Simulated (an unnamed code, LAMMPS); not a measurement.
# A vacancy of B at several sites of glassy 79B2O3-21CaO (mol %) (83 atoms), part 5 of 6

Aim: make a vacancy of B at several sites of glassy 79B2O3-21CaO (mol %) (83 atoms), relax each, and compare their energies.

unnamed code; Kohn-Sham DFT, PBE, PAW (set soft_2), plane waves.

The cell: 30 B, 4 Ca and 49 O. The quench rate of 100 K/ps is orders of magnitude faster than experiment. The starting topology of bonds comes from the classical model. Only the Γ point is sampled, in a cell whose shortest periodic width is 10 Å.

So far. Step 8 (Vacancy of B, site B26): The relaxation converged after 10 steps, 0.647 eV below its start, with a largest force component of 0.047 eV/Å.

## 9. Vacancy of B, site B10

The site has 3 bonded neighbours (O3) at 1.38 Å on average. 

File input.yaml:

```yaml
crystal:
  lattice:
    - [9.64988, 0.0, 0.0]
    - [0.0, 9.64988, 0.0]
    - [0.0, 0.0, 9.64988]
  atoms:
    [... atom lines 1 to 6 left out ...]
    - { symbol: B, position: [0.79859, 0.11935, 0.10439] }
    - { symbol: B, position: [0.87143, 0.73966, 0.80347] }
    - { symbol: B, position: [0.38421, 0.87355, 0.36472] }
    - { symbol: B, position: [0.64842, 0.05155, 0.74778] }
    - { symbol: B, position: [0.80587, 0.6649, 0.33748] }
    - { symbol: B, position: [0.71625, 0.87084, 0.95119] }
    - { symbol: B, position: [0.02474, 0.29729, 0.64781] }
    [... atom lines 14 to 82 left out ...]
magnetization:
  spin_polarized: true
kpoints:
  mp_grid: { grid: [1, 1, 1] }
hamiltonian:
  xc: pbe
scf:
  occupations: { method: fermi_dirac, width: 0.025 }
  lower_state_search: "off"
output:
  forces: true
  eigenvalues: true
relax:
  f_tol: 0.05
  max_steps: 90
```

On the command line:

```sh
> dft run input.yaml --threads 4 --pin off --max-ram 8192MiB --backend cpu --events-out ev --progress --plain --runs-dir out
```

Numbers of over 12 decimals in the logs are rounded to 6 here.

Output:

```text
[...]
Crystal: 82 atoms, lattice volume = 898.599 Å³
Basis set: ecut = 420 eV, 17557 PW (Γ), exchange–correlation on 144×144×144 points (8 copies of the dense FFT grid, shifted against one another)
Bands: 294, of which v1, the nominal top of the filled ones, is band 211 counted from 1 (210 counted from 0)
Symmetry: 1 space group operations
[...]
k-points: 1
[...]
Starting moments: Σ|m| = 1.8 μB on 3 of 82 sites
[...]
SCF iter   1: F=—  HF=-39700.648580 eV  |F-HF|=—  |Δ(HF+E_count)|=         —  Δρ=5.72e-2 (↑5.47e-2 ↓5.72e-2)  dr2=1.26e2  dr2_m=9.17e-1  M=2.994 μB ∫|m|=3.066 μB  β_m=0.30  ethr=3.10e-3  ⟨swp⟩=10.5  Hψ=2951  notcnv=0  defer=95
[...]
SCF iter   4: F=—  HF=-39663.895574 eV  |F-HF|=—  |Δ(HF+E_count)|=    5.67e0  Δρ=3.37e-2 (↑1.53e-2 ↓3.37e-2)  dr2=2.56e1  dr2_m=1.32e0  M=2.951 μB ∫|m|=3.057 μB  β_m=0.30  ethr=3.10e-3  ⟨swp⟩=3.5  Hψ=1119  notcnv=0  defer=155
[...]
SCF iter   8: F=—  HF=-39660.725642 eV  |F-HF|=—  |Δ(HF+E_count)|=   7.56e-2  Δρ=1.43e-2 (↑4.22e-3 ↓1.43e-2)  dr2=3.91e0  dr2_m=3.11e-1  M=3.000 μB ∫|m|=3.107 μB  β_m=0.30  ethr=7.43e-4  ⟨swp⟩=4.0  Hψ=884  notcnv=0  defer=151
[...]
SCF iter  15: F=—  HF=-39660.602339 eV  |F-HF|=—  |Δ(HF+E_count)|=   1.16e-2  Δρ=3.53e-3 (↑8.44e-4 ↓3.53e-3)  dr2=1.63e-1  dr2_m=2.32e-2  M=3.000 μB ∫|m|=3.114 μB  β_m=0.66  ethr=8.36e-5  ⟨swp⟩=3.5  Hψ=1002  notcnv=0  defer=152
[...]
SCF iter  22: F=—  HF=-39660.594641 eV  |F-HF|=—  |Δ(HF+E_count)|=   3.88e-6  Δρ=1.07e-4 (↑1.71e-5 ↓1.07e-4)  dr2=1.54e-4  dr2_m=2.01e-5  M=3.000 μB ∫|m|=3.107 μB  β_m=0.53  ethr=3.69e-8  ⟨swp⟩=2.0  Hψ=737  notcnv=0  defer=152
SCF iter  23: F=-39660.594604 eV  HF=-39660.594636 eV  |F-HF|=3.22e-5  |Δ(HF+E_count)|=   5.05e-6  Δρ=5.58e-5 (↑1.02e-5 ↓5.58e-5)  dr2=4.22e-5  dr2_m=5.57e-6  M=3.000 μB ∫|m|=3.107 μB  ethr=1.48e-8  ⟨swp⟩=16.0  Hψ=4096  notcnv=0
SCF 1 converged in 23 iterations: F = -39660.594604 eV  dr2 = 4.22e-5
[...]
relax step   1: F+E_penalty+E_count = -39660.59460354 eV  Δ(F+E_penalty+E_count) = +0.000e0 eV  max|allowed force component| = 9.239e-1 eV/Å  Δτ_max = 0.0000 Å  (23 SCF iters, dr2 threshold 6.25e-5 eV, accepted)
[... from here on, the SCF cycles and remarks between the steps are left out ...]
relax step   2: F+E_penalty+E_count = -39660.85750254 eV  Δ(F+E_penalty+E_count) = -2.629e-1 eV  max|allowed force component| = 6.581e-1 eV/Å  Δτ_max = 0.1307 Å  (9 SCF iters, dr2 threshold 5.33e-5 eV, accepted)
relax step   3: F+E_penalty+E_count = -39660.99199277 eV  Δ(F+E_penalty+E_count) = -1.345e-1 eV  max|allowed force component| = 5.657e-1 eV/Å  Δτ_max = 0.1941 Å  (11 SCF iters, dr2 threshold 2.71e-5 eV, accepted)
relax step   4: F+E_penalty+E_count = -39661.04672172 eV  Δ(F+E_penalty+E_count) = -5.473e-2 eV  max|allowed force component| = 5.047e-1 eV/Å  Δτ_max = 0.0976 Å  (10 SCF iters, dr2 threshold 1.00e-4 eV, accepted)
relax step   5: F+E_penalty+E_count = -39661.19015324 eV  Δ(F+E_penalty+E_count) = -1.434e-1 eV  max|allowed force component| = 8.040e-1 eV/Å  Δτ_max = 0.1951 Å  (10 SCF iters, dr2 threshold 1.00e-4 eV, accepted)
relax step   6: F+E_penalty+E_count = -39661.25934344 eV  Δ(F+E_penalty+E_count) = -6.919e-2 eV  max|allowed force component| = 9.523e-1 eV/Å  Δτ_max = 0.1946 Å  (8 SCF iters, dr2 threshold 1.00e-4 eV, accepted)
relax step   7: F+E_penalty+E_count = -39661.39114607 eV  Δ(F+E_penalty+E_count) = -1.318e-1 eV  max|allowed force component| = 4.733e-1 eV/Å  Δτ_max = 0.1967 Å  (9 SCF iters, dr2 threshold 1.00e-4 eV, accepted)
relax step   8: F+E_penalty+E_count = -39661.45026944 eV  Δ(F+E_penalty+E_count) = -5.912e-2 eV  max|allowed force component| = 2.109e-1 eV/Å  Δτ_max = 0.0754 Å  (7 SCF iters, dr2 threshold 5.53e-5 eV, accepted)
relax step   9: F+E_penalty+E_count = -39661.48100141 eV  Δ(F+E_penalty+E_count) = -3.073e-2 eV  max|allowed force component| = 2.662e-1 eV/Å  Δτ_max = 0.1015 Å  (9 SCF iters, dr2 threshold 8.83e-6 eV, accepted)
relax step  10: F+E_penalty+E_count = -39661.41393082 eV  Δ(F+E_penalty+E_count) = +6.707e-2 eV  max|allowed force component| = 9.910e-1 eV/Å  Δτ_max = 0.2000 Å  (9 SCF iters, dr2 threshold 1.41e-5 eV, rejected (line search))
relax step  11: F+E_penalty+E_count = -39661.51918581 eV  Δ(F+E_penalty+E_count) = -3.818e-2 eV  max|allowed force component| = 1.701e-1 eV/Å  Δτ_max = 0.0928 Å  (12 SCF iters, accepted)
relax step  12: F+E_penalty+E_count = -39661.53476345 eV  Δ(F+E_penalty+E_count) = -1.558e-2 eV  max|allowed force component| = 9.989e-2 eV/Å  Δτ_max = 0.1000 Å  (8 SCF iters, dr2 threshold 1.18e-5 eV, accepted)
relax step  13: F+E_penalty+E_count = -39661.54454971 eV  Δ(F+E_penalty+E_count) = -9.786e-3 eV  max|allowed force component| = 1.110e-1 eV/Å  Δτ_max = 0.0544 Å  (9 SCF iters, dr2 threshold 3.44e-6 eV, accepted)
relax step  14: F+E_penalty+E_count = -39661.54918431 eV  Δ(F+E_penalty+E_count) = -4.635e-3 eV  max|allowed force component| = 1.892e-1 eV/Å  Δτ_max = 0.0261 Å  (7 SCF iters, dr2 threshold 4.25e-6 eV, accepted)
relax step  15: F+E_penalty+E_count = -39661.50766168 eV  Δ(F+E_penalty+E_count) = +4.152e-2 eV  max|allowed force component| = 6.178e-1 eV/Å  Δτ_max = 0.2000 Å  (8 SCF iters, dr2 threshold 3.58e-5 eV, rejected (line search))
relax step  16: F+E_penalty+E_count = -39661.56682219 eV  Δ(F+E_penalty+E_count) = -1.764e-2 eV  max|allowed force component| = 7.921e-2 eV/Å  Δτ_max = 0.0988 Å  (11 SCF iters, accepted)
relax step  17: F+E_penalty+E_count = -39661.57104881 eV  Δ(F+E_penalty+E_count) = -4.227e-3 eV  max|allowed force component| = 9.581e-2 eV/Å  Δτ_max = 0.0407 Å  (10 SCF iters, accepted)
relax step  18: F+E_penalty+E_count = -39661.58504278 eV  Δ(F+E_penalty+E_count) = -1.399e-2 eV  max|allowed force component| = 1.144e-1 eV/Å  Δτ_max = 0.1500 Å  (13 SCF iters, accepted)
relax step  19: F+E_penalty+E_count = -39661.59437880 eV  Δ(F+E_penalty+E_count) = -9.336e-3 eV  max|allowed force component| = 1.055e-1 eV/Å  Δτ_max = 0.0240 Å  (7 SCF iters, dr2 threshold 1.31e-5 eV, accepted)
relax step  20: F+E_penalty+E_count = -39661.60733115 eV  Δ(F+E_penalty+E_count) = -1.295e-2 eV  max|allowed force component| = 1.175e-1 eV/Å  Δτ_max = 0.0667 Å  (8 SCF iters, dr2 threshold 9.47e-6 eV, accepted)
relax step  21: F+E_penalty+E_count = -39661.61491045 eV  Δ(F+E_penalty+E_count) = -7.579e-3 eV  max|allowed force component| = 1.422e-1 eV/Å  Δτ_max = 0.0783 Å  (9 SCF iters, dr2 threshold 1.17e-5 eV, accepted)
relax step  22: F+E_penalty+E_count = -39661.62077919 eV  Δ(F+E_penalty+E_count) = -5.869e-3 eV  max|allowed force component| = 1.226e-1 eV/Å  Δτ_max = 0.0353 Å  (7 SCF iters, dr2 threshold 2.02e-5 eV, accepted)
relax step  23: F+E_penalty+E_count = -39661.62693039 eV  Δ(F+E_penalty+E_count) = -6.151e-3 eV  max|allowed force component| = 7.708e-2 eV/Å  Δτ_max = 0.0159 Å  (7 SCF iters, dr2 threshold 1.12e-5 eV, accepted)
relax step  24: F+E_penalty+E_count = -39661.58464547 eV  Δ(F+E_penalty+E_count) = +4.228e-2 eV  max|allowed force component| = 2.434e-1 eV/Å  Δτ_max = 0.1895 Å  (13 SCF iters, rejected (line search))
relax step  25: F+E_penalty+E_count = -39661.63443772 eV  Δ(F+E_penalty+E_count) = -7.507e-3 eV  max|allowed force component| = 7.689e-2 eV/Å  Δτ_max = 0.0534 Å  (11 SCF iters, accepted)
relax step  26: F+E_penalty+E_count = -39661.63536810 eV  Δ(F+E_penalty+E_count) = -9.304e-4 eV  max|allowed force component| = 8.630e-2 eV/Å  Δτ_max = 0.0320 Å  (10 SCF iters, accepted)
relax step  27: F+E_penalty+E_count = -39661.59332052 eV  Δ(F+E_penalty+E_count) = +4.205e-2 eV  max|allowed force component| = 2.398e-1 eV/Å  Δτ_max = 0.1078 Å  (9 SCF iters, dr2 threshold 7.41e-6 eV, rejected (line search))
relax step  28: F+E_penalty+E_count = -39661.63784968 eV  Δ(F+E_penalty+E_count) = -2.482e-3 eV  max|allowed force component| = 2.202e-2 eV/Å  Δτ_max = 0.0190 Å  (11 SCF iters, accepted)
SCF converged after 11 iterations
Magnetization: 3.0000 μB (212.0000 up, 209.0000 down)
Absolute magnetization: 3.1150 μB (∫|ρ↑−ρ↓|, with the PAW one-centre terms)
[...]
Per-site moments (μB) at R_I (Å): [(0.00123034, 0.565213), (-0.000109896, 0.551940), (-3.5901744561888083e-5, 0.571596), (-8.119736230550998e-5, 0.549362), (2.5591406534447056e-5, [...]
Free energy (F): -39661.637850 eV
[...]
Internal energy: -39661.637849 eV  (E = F + TS)
E sigma→0 (E₀):  -39661.637849 eV
Entropy (-TS):   -0.000001 eV (-0.000 meV/atom)
Fermi energy:    3.291094 eV
[...]
Σ components = -39661.637850   (vs F -39661.637850, Δ=0.00e0)
--- Forces (eV/Å), atoms counted from 1 ---
  atom   1  B      0.00100237    -0.00740192    -0.00045818
  atom   2  B      0.00592659    -0.00926812    -0.00525190
  atom   3  B      0.00559519     0.00229348     0.00672787
  atom   4  B     -0.00205762     0.00026885    -0.00559178
[...]
atom  82  O      0.00098655     0.00250533    -0.00591451
  max |Σ_I F_I| component: 3.80e-5 eV/Å
--- Band table (eV) ---
[...]
--- Relaxed structure (28 steps of the walk, 24 accepted, 0 SCFs on fresh bases) ---
  F+E_penalty+E_count = -39661.63784968 eV   max|allowed force component| = 2.202e-2 eV/Å
  atoms:
    - { symbol: B, position: [0.359378, 0.342320, 0.335634] }
    - { symbol: B, position: [0.177126, 0.217502, 0.880174] }
    - { symbol: B, position: [0.530374, 0.496531, 0.676912] }
    - { symbol: B, position: [0.074338, 0.065153, 0.503127] }
[...]
- { symbol: O, position: [0.693727, 0.965529, 0.634401] }
```

It took 4.7 min on 4 threads of Intel Xeon Platinum 8488C (Sapphire Rapids), shared host; peak memory 1.8 GiB; 18 min of CPU time.

The relaxation converged after 28 steps, 1.04 eV below its start, with a largest force component of 0.022 eV/Å.

The surroundings of the place of the removed atom, after relaxation: 10 atoms, nearest first, with positions taken from that point. Atoms keep their numbers of the cell before the removal, where the removed atom was number 10.

```csv
atom,x,y,z,distance (Å),bonds,moment (μB)
O77,-0.63,-0.54,-0.20,0.86,1,1.41
O72,1.37,-0.68,-0.09,1.53,2,0.51
O59,-0.89,1.60,0.20,1.84,2,0.17
Ca31,0.55,1.49,1.97,2.53,8,0.00
B17,2.51,0.12,0.40,2.54,4,0.00
B12,-0.44,2.72,-0.36,2.78,3,0.01
O49,2.33,1.56,0.19,2.82,3,0.01
O39,2.44,-0.10,1.84,3.05,3,0.16
O56,0.42,-0.58,3.02,3.11,3,0.01
Ca33,-1.77,-2.66,0.52,3.23,6,0.00
```

The column of bonds counts only the pairs O-B within 1.83 Å, O-Ca within 2.98 Å; other neighbours, such as metal atoms beside each other in a compound, aren't counted, and periodic images can show an atom twice.

The largest move is 0.75 Å, by Ca31.

(Continued in part 6 of 6.)

[Logs are printed without paths, hosts, clocks, repeated set-up lines and the standing remarks that a program may print on its own settings, such as how far it seeks lower states.]

[Hosts, paths, dates, database ids (printed as entryN), source tags and the programs' standing remarks are cut or masked in the printed files.]
